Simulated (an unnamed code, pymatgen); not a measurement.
# Ca3TlP: calculated diffraction lines

Space group Pm-3m (no. 221), a = 5.4726 Å.

```
site  atom    x    y    z
  1a    Tl    0    0    0
  3c    Ca    0  1/2  1/2
  1b     P  1/2  1/2  1/2
```

A made-up structure: cell and coordinates come from a r2SCAN relaxation of a made-up starting structure.

Give the powder pattern for neutrons of λ = 1.225 Å, 2θ from 0° to 90° (lines of intensity 0.1 or more; no thermal factor).

```tsv
2θ (°)	d (Å)	I	hkl
12.852	5.4726	0.5	100
18.214	3.8697	41.5	110
22.355	3.1596	69.0	111
25.870	2.7363	97.3	200
28.986	2.4474	0.4	210
31.823	2.2342	28.4	211
36.910	1.9349	100.0	220
39.238	1.8242	0.3	221, 300
41.455	1.7306	17.5	310
43.579	1.6501	59.7	311
45.624	1.5798	45.7	222
47.599	1.5178	0.2	320
49.514	1.4626	25.8	321
53.190	1.3682	26.5	400
54.963	1.3273	0.3	410, 322
56.698	1.2899	15.5	411, 330
58.399	1.2555	36.7	331
60.070	1.2237	87.7	420
61.713	1.1942	0.2	421
63.331	1.1668	8.8	332
66.501	1.1171	75.6	422
68.057	1.0945	0.1	430, 500
69.596	1.0733	23.0	431, 510
71.120	1.0532	37.0	511, 333
74.129	1.0162	0.3	432, 520
75.616	0.9992	13.8	521
78.561	0.9674	30.6	440
80.022	0.9527	0.2	522, 441
81.477	0.9385	12.7	530, 433
82.926	0.9250	46.5	531
84.370	0.9121	71.1	442, 600
87.249	0.8878	17.9	532, 611
```

The strongest lines are 220 at 36.91°, 200 at 25.87° and 420 at 60.07°. These are simulated lines (pymatgen; kinematic powder neutron diffraction, constant wavelength, bound coherent scattering lengths of natural elements, Lorentz factor 1/(sin² θ cos θ), nuclear scattering alone).

Intensity goes as |F|² × multiplicity × Lorentz factor, with F = Σ b exp(−B s²) × Σ exp 2πi(hx + ky + lz) over the elements, s = sin θ/λ (b in fm):

| hkl | s (Å⁻¹) | Tl: b·T × phase sum | Ca: b·T × phase sum | P: b·T × phase sum | abs F | m | L | I |
| --- | --- | --- | --- | --- | --- | --- | --- | --- |
| 220 | 0.258 | 8.78 × (1.00) | 4.70 × (3.00) | 5.13 × (1.00) | 28.0 | 12 | 10.5 | 100.0 |
| 321 | 0.342 | 8.78 × (1.00) | 4.70 × (-1.00) | 5.13 × (1.00) | 9.2 | 48 | 6.3 | 25.8 |
| 400 | 0.365 | 8.78 × (1.00) | 4.70 × (3.00) | 5.13 × (1.00) | 28.0 | 6 | 5.6 | 26.5 |

For 220, |F| is 100 % of what all atoms in phase would give; for 321 it is 33 %.

Run times and hardware (Ca3TlP), all on 4 threads of Arm Neoverse V2, shared host:

| program | run | level | atoms | k-mesh | cutoff | wall time |
| --- | --- | --- | --- | --- | --- | --- |
| pymatgen | neutron powder pattern | – | – | – | – | 0.98 s |
| unnamed code | cell relaxation | r2SCAN | 5 | 5×5×5 | 500 eV | 9 s |

[Logs are printed without paths, hosts, clocks, repeated set-up lines and the standing remarks that a program may print on its own settings, such as how far it seeks lower states.]

[A formula made up here can match a known compound.]
